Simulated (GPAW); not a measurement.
Records of electronic-structure calculations. Some values are withheld and marked by numbers in brackets.

```json
{"subject": "Cl/Ir(111) in an electric field", "lattice_ang": [[2.7153, 0.0, 0.0], [1.3576, 2.3515, 0.0], [0.0, 0.0, 26.8114]], "atoms": [["Ir", 0.0, 0.0, 0.3357], ["Ir", 0.3333, 0.3333, 0.4184], ["Ir", 0.6595, 0.681, 0.5014], ["Ir", 0.0085, 0.9831, 0.5835], ["Cl", 0.4982, 0.0037, 0.6658]], "method": "GPAW, PAW setups; slab in vacuum (and 2 further levels or steps)", "program": "GPAW 26.7.0", "settings_of_one_run": "mode pw, cutoff 400 eV, PBE, k mesh (13, 13), fermi-dirac smearing, smearing width 0.1 eV, nbands 160, dipole on, probe 6.8 Å", "cost": "10 runs, 2 h in all on 1 thread of Arm Neoverse V1, shared host (the runs of this entry)", "notes": "This run has no spin polarisation, although Ir can carry a moment. The in-plane lattice was kept as typed, which isn’t the functional’s own and leaves some strain; spin-orbit coupling and temperature are left out.", "results": {"work_function_upper_and_lower_face": "5.205 and 5.540 eV", "dipole_along_the_normal": "0.0120 e Å", "induced_dipole_per_field": "[1]", "out_of_plane_polarisability_per_area_alpha_eps_0_a": "11.5 Å"}}
```

Fill in the bracketed values.

[1] induced dipole per field (Cl/Ir(111)): 0.406 e Å per V/Å. The field induces 0.406 e Å per V/Å, a polarisable thickness α/(ε0 A) of 11.5 Å beside 8.85 Å between the outermost nuclei. A perfect conductor would give the distance between its two image planes; a dielectric of thickness t gives t(1 - 1/ε).

[Logs are printed without paths, hosts, clocks, repeated set-up lines and the standing remarks that a program may print on its own settings, such as how far it seeks lower states.]

[Hosts, paths, dates, database ids (printed as entryN), source tags and the programs' standing remarks are cut or masked in the printed files.]
